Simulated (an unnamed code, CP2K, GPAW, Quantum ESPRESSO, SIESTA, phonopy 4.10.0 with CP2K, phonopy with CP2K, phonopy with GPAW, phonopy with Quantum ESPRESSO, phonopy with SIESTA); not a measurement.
# YAlSe3 (Pm-3m): frozen phonons in the unit cell, part 3 of 3

Wanted: relaxed cell and Γ modes of YAlSe3 (Pm-3m), from more than one program.

Quantum ESPRESSO 7.5; DFT LDA, scalar-relativistic, plane waves, JTH PAW pseudopotentials (first level; the others are named where they enter).

So far, highest optical zone-centre mode (no LO-TO term) (cm⁻¹): step 5 (from forces to phonons, Quantum ESPRESSO LDA (own cell)) 356; step 8 (from forces to phonons, GPAW LDA (own cell)) 358; step 11 (from forces to phonons, SIESTA LDA SZP) 436.

The structure was built from a prototype and need not be the compound's stable phase.

### 14. From forces to phonons, CP2K GFN1-xTB

Level of this step: GFN1-xTB tight binding, periodic (phonopy 4.10.0 with CP2K).

File phonons.py:

```python
import numpy as np
import phonopy

ph = phonopy.load('phonopy_disp.yaml', produce_fc=False, is_nac=False)
f = np.load('forces.npy')
ph.forces = f - f.mean(axis=1, keepdims=True)
ph.produce_force_constants()
ph.symmetrize_force_constants()
ph.run_qpoints([[0, 0, 0]])
print('THz', np.round(ph.qpoints.frequencies[0], 3))
ph.set_irreps([0, 0, 0], degeneracy_tolerance=0.05)
ph.show_irreps()
```

On the command line:

```console
> python phonons.py
```

Output:

```text
THz [-1.902 -1.902 -1.902 -1.83  -1.83  -1.83  -0.    -0.     0.     2.459
  2.459  2.459  9.618  9.618  9.618]

-------------------------------
  Irreducible representations
-------------------------------
q-point: [0. 0. 0.]
Point group: m-3m
Point group at q-point: m-3m

Original rotation matrices:

     1         2         3         4         5         6
 --------  --------  --------  --------  --------  --------
  1  0  0  -1  0  0   0 -1  0   0  1  0  -1  0  0   1  0  0
  0  1  0   0 -1  0   1  0  0  -1  0  0   0 -1  0   0  1  0
  0  0  1   0  0 -1   0  0  1   0  0 -1   0  0  1   0  0 -1

     7         8         9        10        11        12
 --------  --------  --------  --------  --------  --------
[...]
13        14        15        16        17        18
 --------  --------  --------  --------  --------  --------
[...]
37        38        39        40        41        42
[...]
43        44        45        46        47        48
[...]
Transformation matrix:

 1.000  0.000  0.000
 0.000  1.000  0.000
[...]
C2        sgd       C3        S6        C4        S4
[...]
C3        S6        C2        sgd       C3        S6
[...]
C4        S4        C3        S6        C4        S4
[...]
C3        S6        C2        sgd       C3        S6
 --------  --------  --------  --------  --------  --------
[...]
C2        sgd       C3        S6        C4        S4
 --------  --------  --------  --------  --------  --------
[...]
0  0 -1   0  0  1   0  0 -1   0  0  1   0  0 -1   0  0  1
  0 -1  0   0  1  0  -1  0  0   1  0  0   0  1  0   0 -1  0

Character table:

  1 (  -1.902): T1u
    ( 3,   0.0) ( 3, 180.0) ( 1,   0.0) ( 1, 180.0) ( 1, 180.0) ( 1,   0.0)
    ( 1,   0.0) ( 1, 180.0) ( 1, 180.0) ( 1,   0.0) ( 1, 180.0) ( 1,   0.0)
    ( 1, 180.0) ( 1,   0.0) ( 1, 180.0) ( 1,   0.0) ( 0,   0.0) ( 0,   0.0)
[...]
4 (  -1.830): T2u
[...]
7 (  -0.000): T1u
[...]
10 (   2.459): T1u
[...]
13 (   9.618): T1u
[...]
( 0,   0.0) ( 0,   0.0) ( 1, 180.0) ( 1,   0.0) ( 0,   0.0) ( 0,   0.0)
    ( 1, 180.0) ( 1,   0.0) ( 0,   0.0) ( 0,   0.0) ( 1,   0.0) ( 1, 180.0)
```

Numbers from this step:

```
highest optical zone-centre mode (no LO-TO term) : 320.8 cm⁻¹
lowest optical zone-centre mode                  : -63.44 cm⁻¹
```

No LO-TO term; unit eigenvectors of the mass-weighted matrix. The modes at Γ (shares of kinetic energy by element, %) (negative means imaginary):

```
mode  frequency (cm⁻¹)  symmetry  Y %  Al %  Se %
   1             -63.4       T1u   65     1    34
   2             -63.4       T1u   65     1    34
   3             -63.4       T1u   65     1    34
   4             -61.0       T2u    0     0   100
   5             -61.0       T2u    0     0   100
   6             -61.0       T2u    0     0   100
   7               0.0       T1u   25     8    67
   8               0.0       T1u   25     8    67
   9               0.0       T1u   25     8    67
  10              82.0       T1u   10    46    44
  11              82.0       T1u   10    46    44
  12              82.0       T1u   10    46    44
  13             320.8       T1u    0    45    55
  14             320.8       T1u    0    45    55
  15             320.8       T1u    0    45    55
```

Displacements in mode 1 (-63.4 cm⁻¹), the largest set to 1:
```
Y1   0.10  0.14  1.00
Al2  0.02  0.03  0.20
Se3 -0.05 -0.08 -0.11
Se4 -0.05 -0.02 -0.54
Se5 -0.01 -0.08 -0.54
```

Displacements in mode 13 (320.8 cm⁻¹), the largest set to 1:
```
Y1  -0.01  0.00  0.00
Al2 -1.00  0.00  0.00
Se3 -0.13  0.00  0.00
Se4 -0.13  0.00  0.00
Se5  0.62  0.00  0.00
```

The highest optical mode goes from 356 cm⁻¹ in the first level to 321 cm⁻¹ in the same cell, which was relaxed with LDA and not with GFN1-xTB.

### 15. The two compared: Quantum ESPRESSO LDA JTH PAW 40 (own cell) and CP2K GFN1-xTB

Numbers from this step:

| Item | Value |
| --- | --- |
| root-mean-square difference | 44.43 cm⁻¹ |
| largest difference | 63.06 cm⁻¹ |

Optical modes, paired by symmetry label. Frequencies side by side, by row:

| q (reciprocal lattice) | mode | Quantum ESPRESSO LDA JTH PAW 40 (own cell) (cm⁻¹) | CP2K GFN1-xTB (cm⁻¹) |
| --- | --- | --- | --- |
| 0 0 0 | 1 | -126.5 | -63.44 |
| 0 0 0 | 2 | -126.5 | -63.44 |
| 0 0 0 | 3 | -126.5 | -63.44 |
| 0 0 0 | 4 | -107.7 | -61.05 |
| 0 0 0 | 5 | -107.7 | -61.05 |
| 0 0 0 | 6 | -107.7 | -61.05 |
| 0 0 0 | 10 | 59.3 | 82.02 |
| 0 0 0 | 11 | 59.3 | 82.02 |
| 0 0 0 | 12 | 59.3 | 82.02 |
| 0 0 0 | 13 | 355.8 | 320.8 |
| 0 0 0 | 14 | 355.8 | 320.8 |
| 0 0 0 | 15 | 355.8 | 320.8 |

The largest difference on the solved modes is 63.1 cm⁻¹, 18 % of the first level's highest frequency, on a mode that goes from 126i to 63i cm⁻¹.

### 16. All levels side by side

Results are set side by side.

Optical modes at the zone centre, no LO-TO term. Levels:

```csv
level,volume (Å³/atom),highest (cm⁻¹),median (cm⁻¹),lowest optical (cm⁻¹),imaginary modes
Quantum ESPRESSO LDA JTH PAW 40 (own cell),22.01,355.8,-24.2,-126.5,6
GPAW LDA 600 (own cell),22.05,358.4,-23.4,-127.1,6
SIESTA LDA SZP,22.01,436.2,-19.4,-125.7,6
CP2K GFN1-xTB,22.01,320.8,10.5,-63.4,6
```

The highest mode spans 320.8 to 436.2 cm⁻¹ over the rows.

### 17. Outcome

| Item | Value |
| --- | --- |
| space group after relaxation | Pm-3m |
| highest and lowest optical mode, Quantum ESPRESSO LDA JTH PAW 40 (own cell) | 356 and -126 cm⁻¹ |
| highest and lowest optical mode, GPAW LDA 600 (own cell) | 358 and -127 cm⁻¹ |
| highest and lowest optical mode, SIESTA LDA SZP | 436 and -126 cm⁻¹ |
| highest and lowest optical mode, CP2K GFN1-xTB | 321 and -63 cm⁻¹ |
| highest optical zone-centre mode (no LO-TO term) (first level) | 355.8 cm⁻¹ |

What this shows: With Quantum ESPRESSO LDA the optical modes of YAlSe3 at the zone centre run from 126i to 356 cm⁻¹, so the structure is a saddle point at this level. In the first level's cell, SIESTA LDA SZP misses Quantum ESPRESSO LDA JTH PAW 40 by 11 %, and CP2K GFN1-xTB, the farthest, misses it by 12 % of its highest frequency (root mean square). Each in its own relaxed cell, GPAW LDA 600 misses Quantum ESPRESSO LDA JTH PAW 40 by 0.44 % of its highest frequency (root mean square). Of the further levels GPAW LDA 600 (own cell) and SIESTA LDA SZP stand closest, 11 % apart by the same measure. Imaginary modes count as negative numbers here; near zero a small change of the force constants moves a frequency far, so these shares overstate differences in soft modes and another measure could rank the levels otherwise. Where modes are paired by rank, a crossing of modes can hide larger changes than these shares show. Every level has imaginary modes at the zone centre, so this structure is a saddle point. Fitted and semiempirical models are trusted only near the systems that they were fitted to. These are harmonic frequencies at zero temperature: anharmonic shifts and linewidths and thermal expansion are left out. In a metal the frequencies hang on the k mesh and the smearing, most of all near Kohn anomalies. The unnamed code's run uses PAW files made for PBE under another functional. The structure is a hypothetical one, built on a prototype. The electrons are smeared by 0.0999611 and 0.1 eV in the forces, which acts like an electron temperature; in a metal or semimetal, modes can move by several per cent with it and with the k mesh.

Measured cost of this study's runs, whether or not they are used above (YAlSe3, 5 atoms), on shared hosts:

| program | run | level | k-mesh | cutoff | basis | supercell | hardware | wall time |
| --- | --- | --- | --- | --- | --- | --- | --- | --- |
| unnamed code | SCF | LDA | 4×4×4 | 420 eV | – | – | 4 threads of Arm Neoverse N1 | 1.6 s |

[Host names and launcher messages were left out of these logs when they were recorded.]

[Logs are printed without paths, hosts, clocks, repeated set-up lines and the standing remarks that a program may print on its own settings, such as how far it seeks lower states.]

[Hosts, paths, dates, database ids (printed as entryN), source tags and the programs' standing remarks are cut or masked in the printed files.]
